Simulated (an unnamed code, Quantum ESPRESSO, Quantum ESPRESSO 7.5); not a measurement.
## Band edges of 1T-SrClI, 1 layer under strain

How do the band edges of 1T-SrClI, 1 layer move against the vacuum when the sheet is stretched?

Main program and level: Quantum ESPRESSO 7.5; plane-wave DFT, PBE, GBRV ultrasoft pseudopotentials (geometry by the unnamed code with PAW datasets; geometry under PBE).

Report form: the programs' logs are mostly left out.

### Step 1. The starting structure

The cell holds 3 atoms: 1 I, 1 Sr and 1 Cl. Its edges and angles: a = 4.265 Å, b = 4.265 Å, c = 18.657 Å, α = 90.0°, β = 90.0°, γ = 120.0°. It derives from SrClI. Vacuum lies along c.

This sheet is a model structure: its symmetry is held, and its stability is not tested here.

### Step 2. Geometry from the unnamed code

The geometry comes first, from a plane-wave PAW code, so that the later runs on this slab share one structure.

Input file input.yaml:

```yaml
crystal:
  lattice:
    - [4.265215, 0.0, 0.0]
    - [-2.1326075, 3.6937845426, 0.0]
    - [0.0, 0.0, 18.6574781035]
  atoms:
    - { symbol: I, position: [0.6666666667, 0.3333333333, 0.4019835885] }
    - { symbol: Sr, position: [0.0, 0.0, 0.5166864945] }
    - { symbol: Cl, position: [0.3333333333, 0.6666666667, 0.5980164115] }
kpoints:
  mp_grid: { grid: [6, 6, 1] }
hamiltonian:
  xc: pbe
scf:
  occupations: { method: fermi_dirac, width: 0.05 }
  convergence: { dr2_threshold: 1.0e-08 }
efield:
  axis: 3
  dipole_correction: true
  ramp_position: 0.97
  ramp_width: 0.04
relax:
  f_tol: 0.01
  cell: { fix: [c, alpha, beta] }
output:
  write_potential: true
  write_density: true
  volumetric_format: npy
```

The run is started by

```bash
$ dft run input.yaml --threads 2 --pin off --max-ram 4096MiB --backend cpu --events-out ev --progress --plain --runs-dir out
```

It took 26 s on 2 threads of Arm Neoverse N1, shared host; peak memory 0.5 GiB.

Step by step:

```tsv
step	energy less that of the first step (eV)	largest force component (eV/Å)	pressure (GPa)	volume (Å³)
1	0.0000	0.2550	0.56	293.94
2	-0.1401	0.0836	0.45	319.02
3	-0.1742	0.1936	0.00	339.92
4	-0.1771	0.1295	-0.03	345.74
5	-0.1791	0.0065	-0.01	343.48
6*	-0.1802	0.0065	0.00	343.48
```

Relaxation steps marked * repeat the geometry before them on a plane-wave basis chosen anew for their cell, so energy and pressure can jump there.

```tsv
cell as run	before	after	change
a (Å)	4.265	4.611	+8.1 %
b (Å)	4.265	4.611	+8.1 %
```

The atoms that moved most (Å, along periodic axes as changes of fractional coordinates times the final cell, across vacuum about the mean position):

```tsv
atom	dx	dy	dz	length
Cl3	0.000	0.000	-0.222	0.222
I1	0.000	0.000	0.221	0.221
```

Final coordinates:

```xyz
3
Lattice="4.6106 0.0000 0.0000 -2.3053 3.9929 0.0000 0.0000 0.0000 18.6575" Properties=species:S:1:pos:R:3
I     2.3053    1.3310    7.7208
Sr    0.0000    0.0000    9.6416
Cl    0.0000    2.6619   10.9351
```

Numbers from this step:

```
free energy                                                      : -12142.8605 eV
Fermi energy                                                     : -1.120 eV
gap by band count                                                : 4.367 eV
symmetry operations                                              : 6
dipole along the normal                                          : 0.07282 e·Å
vacuum level at the upper face over a Fermi level inside the gap : 4.068 eV
vacuum level at the lower face over a Fermi level inside the gap : 4.784 eV
```

### Step 3. Running the series

Under ESM bc1 levels count from the vacuum, or from the mean of the two vacuum levels where the sheet has a dipole, so band edges at unlike strains can be compared.

Level of this step: plane-wave DFT, PBE, GBRV ultrasoft pseudopotentials (Quantum ESPRESSO 7.5).

Input file run.py:

```python
import json
import numpy as np
from ase import Atoms
from ase.calculators.espresso import Espresso, EspressoProfile

profile = EspressoProfile(command='mpirun -n 2 pw.x -nk 2', pseudo_dir='../pseudo')
pseudopotentials = {'Cl': 'cl_pbe_v1.4.uspp.F.UPF', 'I': 'i_pbe_v1.uspp.F.UPF', 'Sr': 'sr_pbe_v1.uspp.F.UPF'}
system = {'ecutwfc': 40, 'ecutrho': 200, 'occupations': 'smearing', 'smearing': 'fd', 'degauss': 0.002}


def calculator(name, kpts, **extra):
    data = dict(control=dict(tprnfor=True, verbosity='high', disk_io='none'),
                system=system | extra,
                electrons=dict(conv_thr=1e-09, mixing_beta=0.4, mixing_mode='plain',
                               electron_maxstep=100))
    return Espresso(profile=profile, directory=name, pseudopotentials=pseudopotentials, kpts=kpts, input_data=data)


def centre(atoms):
    z = atoms.positions[:, 2]
    atoms.positions[:, 2] -= (z.max() + z.min()) / 2  # ESM wants the slab about z = 0
    return atoms

sheet = Atoms(
    ['I', 'Sr', 'Cl'],
    scaled_positions=[
        [0.6666666667, 0.3333333333, 0.4138203202],
        [0.0000000000, 0.0000000000, 0.5167676567],
        [0.3333333333, 0.6666666667, 0.5860985176]],
    cell=[
        [4.610617240836, 0.000000000000, 0.000000000000],
        [-2.305308620418, 3.992911657690, 0.000000000000],
        [0.000000000000, 0.000000000000, 18.657478103500]],
    pbc=True)

rows = []
for strain in [-0.03, -0.015, 0.0, 0.015, 0.03]:
    atoms = sheet.copy()
    atoms.set_cell(sheet.cell.array * [[1 + strain], [1 + strain], [1]], scale_atoms=True)
    atoms = centre(atoms)
    atoms.calc = calculator(f's{strain:+.3f}', (12, 12, 1), assume_isolated='esm', esm_bc='bc1', nbnd=16)
    energy = atoms.get_potential_energy()
    levels = np.array([atoms.calc.get_eigenvalues(kpt=i) for i in range(len(atoms.calc.get_ibz_k_points()))])
    top, bottom = levels[:, 11].max(), levels[:, 12].min()
    direct = (levels[:, 12] - levels[:, 11]).min()
    rows.append([strain, energy, top, bottom, direct])
    print(f'strain {strain:+.3f}: E = {energy:.5f} eV, valence top {top:.3f}, conduction bottom {bottom:.3f}, '
          f'gap {bottom - top:.3f}, least direct gap {direct:.3f} eV')

x, energy, top, bottom, direct = np.array(rows).T
area = np.linalg.norm(np.cross(*sheet.cell[:2]))
stiffness = np.polyfit(x, energy, 2)[0] / area * 16.0218  # C11 + C12, heights clamped
print(f'valence and conduction edges move by {np.polyfit(x, top, 1)[0]:.2f} and {np.polyfit(x, bottom, 1)[0]:.2f} eV per unit biaxial strain')
print(f'C11 + C12 with clamped heights: {stiffness:.1f} N/m')
json.dump(dict(rows=rows, stiffness=stiffness), open('result.json', 'w'))
```

The run is started by

```bash
$ OMP_NUM_THREADS=1 python run.py
```

Read from the output:

| Property | Result |
| --- | --- |
| biaxial stiffness | 38.64 N/m |

The band edge from the vacuum level by biaxial strain:

```tsv
biaxial strain (%)	valence top (eV)	conduction bottom (eV)
-3.00	-6.53	-2.16
-1.50	-6.59	-2.19
0.00	-6.63	-2.27
1.50	-6.67	-2.36
3.00	-6.71	-2.44
```

Table of gap by biaxial strain:

```tsv
biaxial strain (%)	on the mesh (eV)	least direct (eV)
-3.00	4.37	4.43
-1.50	4.40	4.40
0.00	4.36	4.36
1.50	4.32	4.32
3.00	4.27	4.27
```

Table of energy over the lowest by biaxial strain:

```tsv
biaxial strain (%)	energy over the lowest (meV)
-3.00	43.2
-1.50	10.4
0.00	0
1.50	9.50
3.00	36.7
```

### Step 4. The script: LDA, GBRV ultrasoft

Level of this step: plane-wave DFT, LDA, GBRV ultrasoft pseudopotentials (Quantum ESPRESSO 7.5).

run.py is the input of step 3 with these lines changed:

```diff
@@ -6,3 +6,3 @@
 profile = EspressoProfile(command='mpirun -n 2 pw.x -nk 2', pseudo_dir='../pseudo')
-pseudopotentials = {'Cl': 'cl_pbe_v1.4.uspp.F.UPF', 'I': 'i_pbe_v1.uspp.F.UPF', 'Sr': 'sr_pbe_v1.uspp.F.UPF'}
+pseudopotentials = {'Cl': 'cl_lda_v1.4.uspp.F.UPF', 'I': 'i_lda_v1.uspp.F.UPF', 'Sr': 'sr_lda_v1.uspp.F.UPF'}
 system = {'ecutwfc': 40, 'ecutrho': 200, 'occupations': 'smearing', 'smearing': 'fd', 'degauss': 0.002}
```

The run is started by

```bash
$ OMP_NUM_THREADS=1 python run.py
```

Numbers from this step:

```
biaxial stiffness : 33.43 N/m
```

Table of band edge from the vacuum level by biaxial strain:

```tsv
biaxial strain (%)	valence top (eV)	conduction bottom (eV)
-3.00	-6.74	-2.57
-1.50	-6.79	-2.63
0.00	-6.84	-2.72
1.50	-6.88	-2.80
3.00	-6.91	-2.88
```

Table of gap by biaxial strain:

```tsv
biaxial strain (%)	on the mesh (eV)	least direct (eV)
-3.00	4.17	4.20
-1.50	4.16	4.16
0.00	4.12	4.12
1.50	4.07	4.07
3.00	4.02	4.02
```

The energy over the lowest by biaxial strain:

```tsv
biaxial strain (%)	energy over the lowest (meV)
-3.00	0
-1.50	26.3
0.00	72.1
1.50	135
3.00	213
```

### Step 5. The arithmetic

Under equal strain ε in the plane, E = A (C11 + C12) ε². From the points at ±1.5 %: d²E/dε² = (10.43 + 9.50 − 2 × 0.00) meV / 0.015² = 89 eV, and 89/(2 × 18.410 Å²) × 16.02 = 39 N/m.

### Step 6. Outcome

```yaml
c11_c12_heights_clamped_pbe_gbrv_ultrasoft: 39 N/m
gap_on_the_mesh_at_zero_strain_pbe_gbrv_ultrasoft: 4.36 eV
valence_top_below_the_mean_of_the_two_vacuum_levels_at_zero_strain_pbe_gbrv_ultrasoft: 6.63 eV
shift_of_the_valence_top_per_unit_biaxial_strain_pbe_gbrv_ultrasoft: -2.9 eV
c11_c12_heights_clamped_lda_gbrv_ultrasoft: 33 N/m
gap_on_the_mesh_at_zero_strain_lda_gbrv_ultrasoft: 4.12 eV
valence_top_below_the_mean_of_the_two_vacuum_levels_at_zero_strain_lda_gbrv_ultrasoft: 6.84 eV
shift_of_the_valence_top_per_unit_biaxial_strain_lda_gbrv_ultrasoft: -2.8 eV
shift_of_the_conduction_bottom_per_unit_biaxial_strain_lda_gbrv_ultrasoft: -5.3 eV
```

In words: The sheet's biaxial stiffness comes to 39 N/m and its gap at zero strain to 4.36 eV (PBE, GBRV ultrasoft). From −3 % to +3 % the gap on the mesh goes from 4.37 to 4.27 eV, through a peak of 4.40 eV; it is direct at some strains and indirect at others. The conduction bottom bends along the series, so the script's straight-line slope describes it poorly. Heights are clamped under strain, which makes a sheet with several atomic planes too stiff. Zero strain is the PBE cell; under LDA the energy is lowest at or beyond the end of the range, so its stiffness is taken away from its own minimum. In a sheet with a wide gap the lowest empty state can be a nearly free one in the vacuum, which hardly feels the strain. Semilocal gaps are too small. The sheet carries a dipole, so the two faces have unlike vacuum levels and the zero lies between them. Spin-orbit coupling is left out; depending on the atoms that carry the levels of interest, it can split and shift them by tens to hundreds of meV.

[Logs are printed without paths, hosts, clocks, repeated set-up lines and the standing remarks that a program may print on its own settings, such as how far it seeks lower states.]

[Hosts, paths, dates, database ids (printed as entryN), source tags and the programs' standing remarks are cut or masked in the printed files.]

[Maps of the electrostatic potential energy from the unnamed code leave out the sawtooth potential of an applied field or a dipole correction, so their vacuum need not be flat; planar profiles and work functions include it.]
